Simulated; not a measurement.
# CdF2 (model cell, started as CdI2 type): from the cell to its phonons

Wanted: phonon frequencies of CdF2 (model cell, started as CdI2 type) and what follows from them.

Calculated with an electronic-structure code; DFT LDA, scalar-relativistic, plane waves, PAW.

The structure was built from a prototype and need not be the compound's stable phase.

### Step 1. The starting structure

It takes space group P-3m1 (No. 164, trigonal). The conventional cell has a = 3.306 Å, b = 3.306 Å, c = 5.356 Å, α = 90.00°, β = 90.00°, γ = 120.00°. Nearest to Cd lie 6 F at 2.33 Å. F has 3 Cd at 2.33 Å nearest. Farther neighbours and most contacts between anions are not listed.

### Step 2. Rough relaxation

A rough relaxation comes first, because large forces or stress need no tight tolerances yet.

Input file input.yaml:

```yaml
crystal:
  lattice:
    - [3.306, 0.0, 0.0]
    - [-1.653, 2.86308, 0.0]
    - [0.0, 0.0, 5.35572]
  atoms:
    - { symbol: Cd, position: [0.0, 0.0, 0.0] }
    - { symbol: F, position: [0.333333, 0.666667, 0.25] }
    - { symbol: F, position: [0.666667, 0.333333, 0.75] }
kpoints:
  mp_grid: { grid: [9, 9, 4] }
hamiltonian:
  xc: lda
scf:
  occupations: { method: gaussian, width: 0.1 }
output:
  forces: true
  stress: true
  eigenvalues: true
relax:
  adjacent_minimum: "off"
  f_tol: 0.05
  max_steps: 80
  cell: { stress_tol: 0.5 }
```

Run with:

```console
$ dft run input.yaml --threads 4 --pin off --max-ram 7168MiB --backend cpu --events-out ev --progress --plain --runs-dir out
```

Numbers of over 12 decimals in the logs are rounded to 6 here.

What it wrote:

```text
[...]
F+E_penalty+E_count = -9705.95487749 eV   max|allowed force component| = 6.909e-4 eV/Å   (the final SCF, on the basis selected at the relaxed cell)
  cell:  # Å, volume = 40.9255 Å³
    - [3.450056, 0, 0]
    - [-1.725028, 2.987836, -2.2793879415833324e-17]
    - [0, -4.2638569717453184e-17, 3.970187]
  atoms:
    - { symbol: Cd, position: [0, 0, -5.1284337187716034e-18] }
    - { symbol: F, position: [0.333333, 0.666667, 0.244018] }
    - { symbol: F, position: [0.666667, 0.333333, 0.755982] }
[key lines of the parts left out:]
SCF converged after 4 iterations
Free energy (F): -9705.954877 eV
Fermi energy:    6.884394 eV
P = ⅓ Tr σ = -0.1934 GPa (-1.934 kbar)
```

Run time: 7.8 s. Hardware: 4 threads of Arm Neoverse V2, shared host; peak memory 0.34 GiB; 27 s of CPU time.

Step by step:

```
step  energy less that of the first step (eV)  largest force component (eV/Å)  pressure (GPa)  volume (Å³)
   1                                   0.0000                          1.7568           -9.58        50.69
   2                                  -0.5081                          0.3802           -0.63        49.86
   3                                  -0.5491                          0.0670           -0.35        51.45
   4                                  -0.5542                          0.0013           -0.20        51.08
   5                                  -0.5660                          0.0645           -0.04        49.55
   6                                  -0.5863                          0.1091            0.16        47.01
   7                                  -0.6077                          0.1570            0.51        44.46
   8                                  -0.6297                          0.1152            0.69        41.81
   9                                  -0.6301                          0.0581           -0.49        42.01
  10                                  -0.6320                          0.0013            0.06        41.75
 11*                                  -0.6325                          0.0024           -0.07        41.75
  12                                  -0.6425                          0.0308            0.92        39.43
  13                                  -0.6391                          0.0095           -0.53        41.05
  14                                  -0.6402                          0.0010           -0.05        40.93
 15*                                  -0.6369                          0.0007           -0.19        40.93
```

Relaxation steps marked * repeat the geometry before them on a plane-wave basis chosen anew for their cell, so energy and pressure can jump there. Relaxation step 12 was tried and not accepted.

Forces are held to the 12 operations that the run works with; a distortion that breaks them can't arise in this run.

```
     cell as run  before  after   change
           a (Å)   3.306  3.450   +4.4 %
           b (Å)   3.306  3.450   +4.4 %
           c (Å)   5.356  3.970  -25.9 %
volume (Å³/atom)   16.90  13.64  -19.3 %
```

The atoms that moved most (Å, as changes of fractional coordinates times the final cell):

```
atom     dx     dy      dz  length
  F3  0.000  0.000   0.024   0.024
  F2  0.000  0.000  -0.024   0.024
```

Final coordinates:

```cif
data_structure
_symmetry_space_group_name_H-M 'P 1'
_symmetry_Int_Tables_number 1
_cell_length_a 3.4501
_cell_length_b 3.4501
_cell_length_c 3.9702
_cell_angle_alpha 90.000
_cell_angle_beta 90.000
_cell_angle_gamma 120.000
_cell_volume 40.93
loop_
_atom_site_label
_atom_site_type_symbol
_atom_site_fract_x
_atom_site_fract_y
_atom_site_fract_z
_atom_site_occupancy
Cd1 Cd 0.00000 0.00000 0.00000 1
F2 F 0.33333 0.66667 0.24402 1
F3 F 0.66667 0.33333 0.75598 1
```

A gap read on the k-mesh alone can miss the band edges.

This step gave:

```yaml
pressure: -0.1934 GPa
gap_on_the_k_mesh: 2.832 eV
volume_per_atom: 13.64 Å³
direct_gap_on_mesh: 3.053 eV
```

In this step the volume went from 16.90 to 13.64 Å³/atom.

### Step 3. Bringing the structure to rest

The cell and atoms are relaxed, since residual forces and stress would shift the frequencies.

Input file input.yaml:

```yaml
crystal:
  lattice:
    - [3.450055937, 0.0, 0.0]
    - [-1.7250279685, 2.9878360859, 0.0]
    - [0.0, 0.0, 3.9701871166]
  atoms:
    - { symbol: Cd, position: [0.0, 0.0, 0.0] }
    - { symbol: F, position: [0.3333333333, 0.6666666667, 0.2440177993] }
    - { symbol: F, position: [0.6666666667, 0.3333333333, 0.7559822007] }
kpoints:
  mp_grid: { grid: [9, 9, 6] }
hamiltonian:
  xc: lda
scf:
  occupations: { method: gaussian, width: 0.02 }
output:
  forces: true
  stress: true
  eigenvalues: true
relax:
  adjacent_minimum: "off"
  f_tol: 0.005
  max_steps: 80
  cell: { stress_tol: 0.05 }
```

What it wrote:

```text
[...]
Crystal: 3 atoms, lattice volume = 40.925 Å³
Basis set: ecut = 420 eV, 793 PW (Γ)
Bands: 21, of which v1, the nominal top of the filled ones, is band 17 counted from 1 (16 counted from 0)
Symmetry: 12 space group operations
[...]
k-points: 62 of 486
[...]
--- Relaxed structure (5 steps of the walk, 5 accepted, 3 SCFs on fresh bases) ---
[...]
cell:  # Å, volume = 40.3743 Å³
    - [3.453937, 0, -6.438902125895391e-18]
    - [-1.726969, 2.991197, 3.219451062947693e-18]
    - [-7.409632403696549e-18, 0, 3.907922]
  atoms:
    - { symbol: Cd, position: [0, 0, 0] }
    - { symbol: F, position: [0.333333, 0.666667, 0.246516] }
    - { symbol: F, position: [0.666667, 0.333333, 0.753484] }
[key lines of the parts left out:]
SCF converged after 5 iterations
Free energy (F): -9705.955398 eV
Fermi energy:    7.073139 eV
P = ⅓ Tr σ = -0.0032 GPa (-0.032 kbar)
```

Elapsed: 4.5 s, on 4 threads; peak memory 0.35 GiB; 16 s of CPU time.

The steps of the relaxation:

```
step  energy less that of the first step (eV)  largest force component (eV/Å)  pressure (GPa)  volume (Å³)
   1                                   0.0000                          0.0006           -0.19        40.93
   2                                  -0.0018                          0.0022            0.01        40.66
   3                                  -0.0024                          0.0016            0.02        40.57
  4*                                  -0.0006                          0.0016           -0.05        40.57
   5                                  -0.0016                          0.0026           -0.01        40.42
  6*                                  -0.0006                          0.0026           -0.03        40.42
   7                                  -0.0009                          0.0012            0.00        40.37
  8*                                  -0.0006                          0.0013            0.00        40.37
```

Relaxation steps marked * repeat the geometry before them on a plane-wave basis chosen anew for their cell, so energy and pressure can jump there.

Forces are held to the 12 operations that the run works with; a distortion that breaks them can't arise in this run.

```
conventional cell, symmetrised  before  after  change
                         a (Å)   3.450  3.454  +0.1 %
                         b (Å)   3.450  3.454  +0.1 %
                         c (Å)   3.970  3.908  -1.6 %
              volume (Å³/atom)   13.64  13.46  -1.3 %
```

Final coordinates:

```cif
data_structure
_symmetry_space_group_name_H-M 'P 1'
_symmetry_Int_Tables_number 1
_cell_length_a 3.4539
_cell_length_b 3.4539
_cell_length_c 3.9079
_cell_angle_alpha 90.000
_cell_angle_beta 90.000
_cell_angle_gamma 120.000
_cell_volume 40.37
loop_
_atom_site_label
_atom_site_type_symbol
_atom_site_fract_x
_atom_site_fract_y
_atom_site_fract_z
_atom_site_occupancy
Cd1 Cd 0.00000 0.00000 0.00000 1
F2 F 0.33333 0.66667 0.24652 1
F3 F 0.66667 0.33333 0.75348 1
```

This step gave:

```
pressure           : -0.003207 GPa
gap on the k-mesh  : 2.798 eV
volume per atom    : 13.46 Å³
direct gap on mesh : 3.044 eV
```

In this step the volume went from 13.64 to 13.46 Å³/atom.

### Step 4. Relaxing to small forces for the phonons

Phonons need a cell at rest on their own settings, so the relaxation is repeated with tight tolerances on forces and stress, using the mesh and the filling of the phonon run that follows.

Input file input.yaml:

```yaml
crystal:
  lattice:
    - [3.4539370217, 0.0, 0.0]
    - [-1.7269685108, 2.9911972038, 0.0]
    - [0.0, 0.0, 3.9079223526]
  atoms:
    - { symbol: Cd, position: [0.0, 0.0, 0.0] }
    - { symbol: F, position: [0.3333333333, 0.6666666667, 0.2465157039] }
    - { symbol: F, position: [0.6666666667, 0.3333333333, 0.7534842961] }
kpoints:
  mp_grid: { grid: [9, 9, 8] }
hamiltonian:
  xc: lda
scf:
  occupations: { method: fixed }
output:
  forces: true
  stress: true
  eigenvalues: true
  write_density: true
  write_potential: true
  elf: true
  volumetric_format: npy
relax:
  adjacent_minimum: "off"
  f_tol: 0.001
  max_steps: 60
  cell: { stress_tol: 0.01 }
```

What it wrote:

```text
[...]
Crystal: 3 atoms, lattice volume = 40.374 Å³
Basis set: ecut = 420 eV, 781 PW (Γ)
Bands: 21, of which v1, the nominal top of the filled ones, is band 17 counted from 1 (16 counted from 0)
Symmetry: 12 space group operations
[...]
k-points: 81 of 648
[...]
--- Relaxed structure (4 steps of the walk, 4 accepted, 2 SCFs on fresh bases) ---
[...]
cell:  # Å, volume = 40.3354 Å³
    - [3.454189, -2.8869716407274695e-11, -2.6530377931249563e-19]
    - [-1.727095, 2.991416, 1.326518896562481e-19]
    - [-3.001752964520823e-19, 0, 3.903581]
  atoms:
    - { symbol: Cd, position: [0, 0, 0] }
    - { symbol: F, position: [0.333333, 0.666667, 0.246742] }
    - { symbol: F, position: [0.666667, 0.333333, 0.753258] }
[key lines of the parts left out:]
SCF converged after 5 iterations
Free energy (F): -9705.955557 eV
Fermi energy:    5.688787 eV
P = ⅓ Tr σ = 0.0024 GPa (0.024 kbar)
```

Run time: 4.2 s. Hardware: 4 threads; peak memory 0.37 GiB.

The steps of the relaxation:

```
step  energy less that of the first step (eV)  largest force component (eV/Å)  pressure (GPa)  volume (Å³)
   1                                   0.0000                          0.0013            0.00        40.37
   2                                  -0.0002                          0.0002            0.00        40.34
   3                                  -0.0002                          0.0004            0.00        40.33
  4*                                   0.0000                          0.0005           -0.01        40.33
   5                                   0.0000                          0.0000            0.00        40.34
  6*                                   0.0000                          0.0000            0.00        40.34
```

Relaxation steps marked * repeat the geometry before them on a plane-wave basis chosen anew for their cell, so energy and pressure can jump there.

Forces are held to the 12 operations that the run works with; a distortion that breaks them can't arise in this run.

```
conventional cell, symmetrised  before  after  change
                         a (Å)   3.454  3.454  +0.0 %
                         b (Å)   3.454  3.454  +0.0 %
                         c (Å)   3.908  3.904  -0.1 %
              volume (Å³/atom)   13.46  13.45  -0.1 %
```

Final coordinates:

```xyz
3
Lattice="3.4542 0.0000 0.0000 -1.7271 2.9914 0.0000 0.0000 0.0000 3.9036" Properties=species:S:1:pos:R:3 pbc="T T T"
Cd    0.0000    0.0000    0.0000
F     0.0000    1.9943    0.9632
F     1.7271    0.9971    2.9404
```

Numbers from this step:

```
pressure          : 0.002436 GPa
gap on the k-mesh : 2.795 eV
volume per atom   : 13.45 Å³
```

Valence density in the ac plane at fractional y = 0.333, with atoms of F within 0.2 Å of it. It is the smooth field of the valence electrons, not physical close to the nuclei.

Ten steps, logarithmic in the rise over the least value, from '0' (0 e/Å³) to '9' (13 e/Å³), each cell a mean:
```
22332223444322
22222235677532
11111236899753
10001236999753
10000136898642
00000124566531
00000012333210
00000000111100
00110000000000
11111000000000
12221100000000
12222100000001
22322110000001
23332111111111
23332211222111
```
Columns run along a (3.5 Å), rows up along c (3.9 Å). Atoms in or near the plane, at fractional coordinates: F at (0.67, 0.75).

ELF in the ac plane at fractional y = 0.333, with atoms of F within 0.2 Å of it. It is the smooth field of the valence electrons, not physical close to the nuclei.

Values, 15 rows by 14 columns, each cell a mean:
```
0.10 0.16 0.19 0.17 0.12 0.09 0.17 0.48 0.68 0.74 0.72 0.57 0.30 0.11
0.09 0.12 0.15 0.14 0.10 0.12 0.36 0.72 0.78 0.77 0.78 0.75 0.54 0.21
0.09 0.09 0.10 0.10 0.09 0.21 0.56 0.79 0.73 0.60 0.67 0.78 0.70 0.37
0.13 0.06 0.06 0.06 0.09 0.30 0.65 0.80 0.68 0.50 0.59 0.78 0.76 0.49
0.13 0.04 0.03 0.03 0.08 0.30 0.63 0.80 0.78 0.72 0.75 0.81 0.74 0.48
0.07 0.02 0.01 0.02 0.05 0.20 0.50 0.75 0.82 0.83 0.82 0.78 0.63 0.34
0.02 0.02 0.02 0.02 0.02 0.05 0.19 0.49 0.65 0.71 0.69 0.56 0.33 0.11
0.03 0.05 0.07 0.06 0.03 0.02 0.04 0.16 0.31 0.40 0.37 0.22 0.09 0.03
0.07 0.15 0.20 0.18 0.10 0.04 0.02 0.03 0.06 0.09 0.08 0.04 0.02 0.02
0.16 0.25 0.30 0.28 0.20 0.10 0.04 0.01 0.01 0.01 0.01 0.01 0.02 0.06
0.16 0.23 0.27 0.25 0.19 0.12 0.06 0.02 0.01 0.01 0.01 0.02 0.04 0.08
0.12 0.15 0.17 0.16 0.13 0.09 0.06 0.03 0.02 0.01 0.01 0.02 0.04 0.07
0.09 0.10 0.10 0.10 0.09 0.08 0.06 0.04 0.03 0.04 0.04 0.03 0.05 0.07
0.09 0.11 0.13 0.12 0.10 0.08 0.06 0.06 0.10 0.14 0.12 0.07 0.06 0.07
0.11 0.15 0.17 0.16 0.13 0.09 0.08 0.16 0.32 0.41 0.38 0.22 0.10 0.07
```
Columns run along a (3.5 Å), rows up along c (3.9 Å). Atoms in or near the plane, at fractional coordinates: F at (0.67, 0.75).

Electrostatic potential energy in the ac plane at fractional y = 0.333, with atoms of F within 0.2 Å of it. With pseudopotentials it is smooth inside the atoms' cores, unlike the true potential.

Ten even steps from '0' (-32 eV) to '9' (14 eV), each cell a mean:
```
87677889877898
88778896312588
88888983000269
99999982000169
99999994100379
99999998534799
99999999999999
99999999999999
99999999999999
99999999999999
99999999999999
98888999999999
88788899999999
87777899999998
77667889999998
```
Columns run along a (3.5 Å; values clipped at the 3rd and 97th percentile), rows up along c (3.9 Å). Atoms in or near the plane, at fractional coordinates: F at (0.67, 0.75).

The largest force component left is 0.040 meV/Å and the pressure is 0.002 GPa, within the tolerances set. The cell now holds 13.45 Å³/atom.

(Part 1 of 3 ends here.)

[Logs are printed without paths, hosts, clocks, repeated set-up lines and the standing remarks that a program may print on its own settings, such as how far it seeks lower states.]

[Hosts, paths, dates, database ids (printed as entryN), source tags and the programs' standing remarks are cut or masked in the printed files.]
